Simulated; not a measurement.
# Moving the knobs of a GW run on BN (honeycomb monolayer)

A base run on BN (honeycomb monolayer), then changed inputs.

Calculated with an electronic-structure code; G0W0 on PBE, plane waves, PAW.

## (1) The starting structure

The cell holds 2 atoms: 1 B and 1 N. Its edges and angles: a = 2.512 Å, b = 2.512 Å, c = 23.200 Å, α = 90.0°, β = 90.0°, γ = 120.0°. Vacuum lies along c.

The structure was relaxed with PBE. The runs that relaxed it are not among those shown. The default PAW set here is soft_2. Its files were made with PBE. The Coulomb interaction is cut off across the vacuum.

## (2) The base run: 12×12×1 mesh, 154 empty bands, screening to 66 eV

Now the one-shot GW correction: screening in the RPA, then the self-energy of the levels asked for.

The input, input.yaml:

```yaml
crystal:
  lattice:
    - [2.511967239, 0.0, 0.0]
    - [-1.2559836195, 2.1754274424, 0.0]
    - [0.0, 0.0, 23.2]
  atoms:
    - { symbol: B, position: [0.3333333333, 0.6666666667, 0.4999995867] }
    - { symbol: "N", position: [0.6666666667, 0.3333333333, 0.5000004133] }
  periodic: [true, true, false]
kpoints:
  mp_grid: { grid: [12, 12, 1] }
hamiltonian:
  xc: pbe
scf:
  occupations: { method: fixed }
gw:
  n_empty_bands: 154
  ecut_chi: 66.0
  qp_bands: [v2, c2]
  qp_kpoints: band_edges
  screening: { model: contour_deformation }
```

The run is started by

```bash
> dft run input.yaml --threads 3 --pin off --max-ram 92160MiB --backend cuda --events-out ev --progress --plain --runs-dir out --devices 1 --max-vram 13GiB
```

Numbers of over 12 decimals in the logs are rounded to 6 here.

The program printed:

```text
Warning: the atoms were moved onto the symmetric positions of the space group found under crystal.symmetry.tolerance 1.0e-5 (fractional; no operation is sought that the atoms, as they stand in a round, miss by more than twice it, and no atom is moved by as much as it), and the run uses the moved positions. Before a round's move an operation carried an atom to 1.92e-5 Å from where it should land, the largest such dist [...]
GPUs: using 1 of 1 available (devices: 1).
Engine: dft, x86_64-unknown-linux-gnu
Pseudopotentials: kind: paw
Pseudopotential: B, paw, valence charge 3, recommended cutoff 420 eV (normal), B.paw
Pseudopotential: N, paw, valence charge 5, recommended cutoff 420 eV (normal), N.paw
Functional definition: PBE
  parameter kappa = 0.804
  parameter beta = 0.066725
  exchange = pbe_x(kappa = kappa, mu = beta*pi^2/3)
  correlation = pbe_c(beta = beta)
device memory: the entry about to start is reckoned to put 0.6 GiB on a device that reports 53.6 GiB free (of which the cap on the GPU budget leaves the run 13.0 GiB)
GPU FFT provider: cuFFT
GPU libraries: cuBLAS 13.8.2, cuFFT 12.4.0, cuSOLVER 12.3.4
Crystal: 2 atoms, lattice volume = 126.779 Å³
Basis set: ecut = 420 eV, 2471 PW (Γ)
Bands: 8, of which v1, the nominal top of the filled ones, is band 4 counted from 1 (3 counted from 0)
Symmetry: 12 space group operations
Space group: P-6m2 (ITA 187), of the structure as read, at distance tolerance 5.0e-5 Å
k-points: 19 of 144 (time reversal used)
Non-local potential: B, projectors of the file, l = 0: 2, l = 1: 2, l = 2: 1
Non-local potential: N, projectors of the file, l = 0: 2, l = 1: 2, l = 2: 1
PAW form: soft (Blöchl's): semilocal exchange-correlation on the pseudo side does not see the compensation charge
PAW one-centre angular grid: B, 110 points (default); XC on 64 Gauss nodes
PAW one-centre angular grid: N, 110 points (default); XC on 64 Gauss nodes
Initial density: superposition of atomic densities (neutral atoms: chi_scale 0, normalization atom), corrected by the library's trained network
Initial wavefunctions: pseudopotential atomic-orbital guess
GPU buffer pool allocated for 51840 grid points (all kernels)
GPU transforms: local potential and band sums: pruned to the plane-wave sphere, on 18×18×160
Functional: x = pbe(κ = 0.804, μ = 0.219515), c = pbe(β = 0.066725)
SCF iter   1: F=—  HF=-542.425973 eV  |F-HF|=—  |Δ(HF+E_count)|=         —  Δρ=1.60e-3  dr2=1.55e-3  ethr=1.77e-3  ⟨swp⟩=6.4  Hψ=1190  notcnv=0  defer=35
preconditioner: auto → none  [insulator: Δε(μ)=4.567 eV  Ē_g=15.772 eV  n_scr=12 (ndim 8)  ℏωp=9.3 eV  f_vac=0.814  ε∞_Penn≈1.3]
SCF iter   2: F=—  HF=-542.427137 eV  |F-HF|=—  |Δ(HF+E_count)|=   1.16e-3  Δρ=8.12e-4  dr2=3.81e-4  ethr=1.94e-5  ⟨swp⟩=4.2  Hψ=532  notcnv=0  defer=38
[...]
E_nonlocal   = 57.707623
  E_hartree    = 2806.789086
  E_xc         = -91.995712
  E_vxc        = -114.101762  (∫ρ·V_xc dr)
  E_paw        = -206.757486  (= ΣΔE_a)
  E_vpaw       = -22.774700  (= ΣTr[D̂ρ^β])
  E_aug_tail   = 0.000100  (compensation charges beyond the density's cutoff)
  E_ewald      = 2529.706282
  E_smearing   = -0.000000  (= −TS)
  E_closure    = -0.000000  (closes the sum)
  Σ components = -542.427418   (vs F -542.427418, Δ=0.00e0)
--- Band table (eV; the first three rows and the last of 19) ---
  k-point 0: bands = ["-23.4327", "-11.0210", "-7.1712", "-7.1712", "-1.1242 (-1.1244°)", "-0.2295 (-0.2441°)", "0.4761", "0.7648"]
  k-point 1: bands = ["-23.3001", "-10.8427", "-7.7287", "-7.4271", "-0.8951 (-0.8953°)", "-0.0183 (-0.0320°)", "0.6983", "0.9783"]
  k-point 2: bands = ["-22.9098", "-10.3161", "-9.1331", "-8.0506", "-0.2352 (-0.2353°)", "0.6048 (0.5940°)", "1.3591", "1.6099"]
  k-point 18: bands = ["-19.8046", "-13.6801", "-12.9750", "-5.8202", "-1.1547", "6.5316", "7.4603", "8.7552"]
  ° read free of the cell's end (the report's vacuum.weakly_bound_levels)
--- G₀W₀: contour deformation, 5 samples at zero and on the imaginary axis and 4 off it, 144 q-points, 154 empty bands' worth ---
  eigenvalues of the whole cell's RPA ε∞ on this k-mesh (on a slab, of 1 + 4πα/V) = 1.0827, 1.5220, 1.5220; static W/v taken at q = 0 is 0.804612
  gw.qp_kpoints: band_edges: 15 of 19 stored k-points solved, in 2 passes; an edge of the gap read off the rows below is read off those points alone
    valence top: of the k-points left out ik 10 came nearest to being solved in a further pass, in band 4 (counted from 1, as in the quasiparticle table): it holds the edge there only if its correction is more favourable than any solved in that band by at least 1.880 eV; those differ by 0.436 eV
    conduction bottom: of the k-points left out ik 10 came nearest to being solved in a further pass, in band 5 (counted from 1, as in the quasiparticle table): it holds the edge there only if its correction is more favourable than any solved in that band by at least 1.527 eV; those differ by 1.125 eV
    ik  band        ε_KS         Σx   Σc(E_QP)       V_xc       Z   E_QP_lin       E_QP  E_QP is
     0     3     -7.1712   -23.5670     3.3638   -19.1548  0.8019    -8.2339    -8.2196  root
     0     4     -7.1712   -23.5670     3.3638   -19.1548  0.8019    -8.2339    -8.2196  root
     0     5     -1.1242    -1.4642    -1.7325    -3.8380  0.9041    -0.4794    -0.4829  root
     0     6     -0.2295    -0.5869    -0.8788    -1.7861  0.9408     0.0914     0.0908  root
     1     3     -7.7287   -23.5182     3.4741   -18.9271  0.7968    -8.8634    -8.8457  root
     1     4     -7.4271   -23.4951     3.4096   -19.0134  0.7998    -8.5147    -8.4992  root
     1     5     -0.8951    -1.4528    -1.7281    -3.8254  0.9038    -0.2470    -0.2505  root
     1     6     -0.0183    -0.6212    -0.8966    -1.8508  0.9396     0.3153     0.3146  root
[...]
18     3    -12.9750   -23.9031     5.0598   -17.2978  0.7318   -14.5900   -14.5205  root
    18     4     -5.8202   -20.5653     2.4183   -17.1727  0.7960    -6.8066    -6.7944  root
    18     5     -1.1547    -6.0936    -3.7765   -11.4590  0.8176     0.4697     0.4343  root
    18     6      6.5316    -2.4712    -3.2500    -6.7877  0.9277     7.6477     7.5982  root
[key lines of the parts left out:]
SCF converged after 7 iterations
Free energy (F): -542.427418 eV
Fermi energy:    -5.820179 eV
```

Wall time 34 s (1 × NVIDIA H100 80GB HBM3 (shared by 6 runs) with 3 threads of AMD EPYC 7R13 (Zen 3), shared host); peak memory 1.2 GiB.

Reading the cycles: dr2 is the Hartree energy of the density residual (eV), the measure of convergence; HF is the Harris–Foulkes estimate of the energy, which meets the free energy F at convergence.

This step gave:

- bands summed: 158
- plane waves in the screening matrix: 169
- q-points in the mesh: 144
- G0W0 gap on the mesh: 6.311 eV
- k of the valence top: 0.3333, 0.3333, 0
- k of the conduction bottom: 0, 0, 0
- starting gap on the mesh: 4.665 eV
- Z at the valence top: 0.7960
- Z at the conduction bottom: 0.9041
- least direct G0W0 gap on the computed points: 7.229 eV

The gap on the mesh goes from 4.67 eV to 6.31 eV, a correction of +1.65 eV, though a band edge has moved to another state.

## (3) Variant: frequency model

input.yaml: that of step 2 with these lines changed.

```diff
@@ -20,2 +20,2 @@
   qp_kpoints: band_edges
-  screening: { model: contour_deformation }
+  screening: { model: godby_needs }
```

The program printed:

```text
[...]
GPUs: using 1 of 1 available (devices: 1).
[...]
GPU FFT provider: cuFFT
GPU libraries: cuBLAS 13.8.2, cuFFT 12.4.0, cuSOLVER 12.3.4
Crystal: 2 atoms, lattice volume = 126.779 Å³
Basis set: ecut = 420 eV, 2471 PW (Γ)
Bands: 8, of which v1, the nominal top of the filled ones, is band 4 counted from 1 (3 counted from 0)
[... 1 set-up line as in the run before ...]
[...]
k-points: 19 of 144 (time reversal used)
[...]
GPU buffer pool allocated for 51840 grid points (all kernels)
[...]
SCF iter   1: F=—  HF=-542.425973 eV  |F-HF|=—  |Δ(HF+E_count)|=         —  Δρ=1.60e-3  dr2=1.55e-3  ethr=1.77e-3  ⟨swp⟩=6.4  Hψ=1190  notcnv=0  defer=35
[...]
SCF iter   7: F=-542.427418 eV  HF=-542.427418 eV  |F-HF|=8.84e-11  |Δ(HF+E_count)|=   1.84e-8  Δρ=2.70e-7  dr2=3.69e-11  ethr=1.14e-11  ⟨swp⟩=5.6  Hψ=924  notcnv=0
SCF 1 converged in 7 iterations: F = -542.427418 eV  dr2 = 3.69e-11
[...]
NSCF: frozen V_eff on 19 k-points, pencils in batches of 32, up to order 32
[...]
NSCF: frozen V_eff on 19 k-points
G₀W₀ screening: q 1/19
[... further progress lines ...]
SCF converged after 7 iterations
[...]
Free energy (F): -542.427418 eV
[...]
Internal energy: -542.427418 eV  (E = F + TS)
E sigma→0 (E₀):  -542.427418 eV
Fermi energy:    -5.820179 eV
[...]
--- Band table (eV; the first three rows and the last of 19) ---
[...]
° read free of the cell's end (the report's vacuum.weakly_bound_levels)
--- G₀W₀: ω_p = 34.4706 eV, 144 q-points, 154 empty bands' worth ---
[...]
GN-PPA: 562856/3425995 pairs with Re ω̃² < 0 across q-mesh
[...]
0     3     -7.1712   -23.5670     3.3669   -19.1548  0.8220    -8.2234    -8.2166  root
     0     4     -7.1712   -23.5670     3.3669   -19.1548  0.8220    -8.2234    -8.2166  root
     0     5     -1.1242    -1.4642    -1.7470    -3.8380  0.9206    -0.4960    -0.4974  root
     0     6     -0.2295    -0.5869    -0.8821    -1.7861  0.9537     0.0878     0.0875  root
     1     3     -7.7287   -23.5182     3.4622   -18.9271  0.8194    -8.8660    -8.8576  root
     1     4     -7.4271   -23.4951     3.4070   -19.0134  0.8209    -8.5092    -8.5018  root
     1     5     -0.8951    -1.4528    -1.7411    -3.8254  0.9206    -0.2620    -0.2635  root
     1     6     -0.0183    -0.6212    -0.8993    -1.8508  0.9527     0.3123     0.3120  root
[...]
18     3    -12.9750   -23.9031     4.8066   -17.2978  0.7868   -14.7985   -14.7737  root
    18     4     -5.8202   -20.5653     2.3901   -17.1727  0.8202    -6.8283    -6.8227  root
    18     5     -1.1547    -6.0936    -3.7371   -11.4590  0.8426     0.4889     0.4737  root
    18     6      6.5316    -2.4712    -3.2438    -6.7877  0.8678     7.6059     7.6043  root
```

Wall time 35 s (1 × NVIDIA H100 80GB HBM3 (shared by 6 runs) with 3 threads); peak memory 1.4 GiB; 58 s of CPU time.

The G0W0 gap on the mesh is 6.325 eV.

Against the base:

| setting | base | variant |
| --- | --- | --- |
| frequency model | contour deformation | plasmon pole |

| quantity | variant | base |
| --- | --- | --- |
| starting gap on the mesh | 4.665 | 4.665 |
| G0W0 gap on the mesh | 6.325 | 6.311 |
| least direct G0W0 gap on the computed points | 7.296 | 7.229 |
| Z at the valence top | 0.820 | 0.796 |
| Z at the conduction bottom | 0.921 | 0.904 |

## (4) Results

- base: 6.31 eV, 34 s
- frequency model: 6.33 eV, 35 s

Frequency model: the gap moves by +0.01 eV. All runs here use a coarse mesh and modest cutoffs; they test settings and are not final values. The mesh in the plane is coarse for a sheet; gap and any exciton binding can still move on denser ones.

[Paths, hosts, dates, memory and timing lines, banners, echoed tables and standing remarks are left out of the program output.]

[Logs are printed without paths, hosts, clocks, repeated set-up lines and the standing remarks that a program may print on its own settings, such as how far it seeks lower states.]

[Runs of the session that timed out or met a known fault of the program may be left out.]

[Cells called generated may have been cut or substituted from an entry of the Crystallography Open Database or the Materials Project.]

[Hosts, paths, dates, database ids (printed as entryN), source tags and the programs' standing remarks are cut or masked in the printed files.]
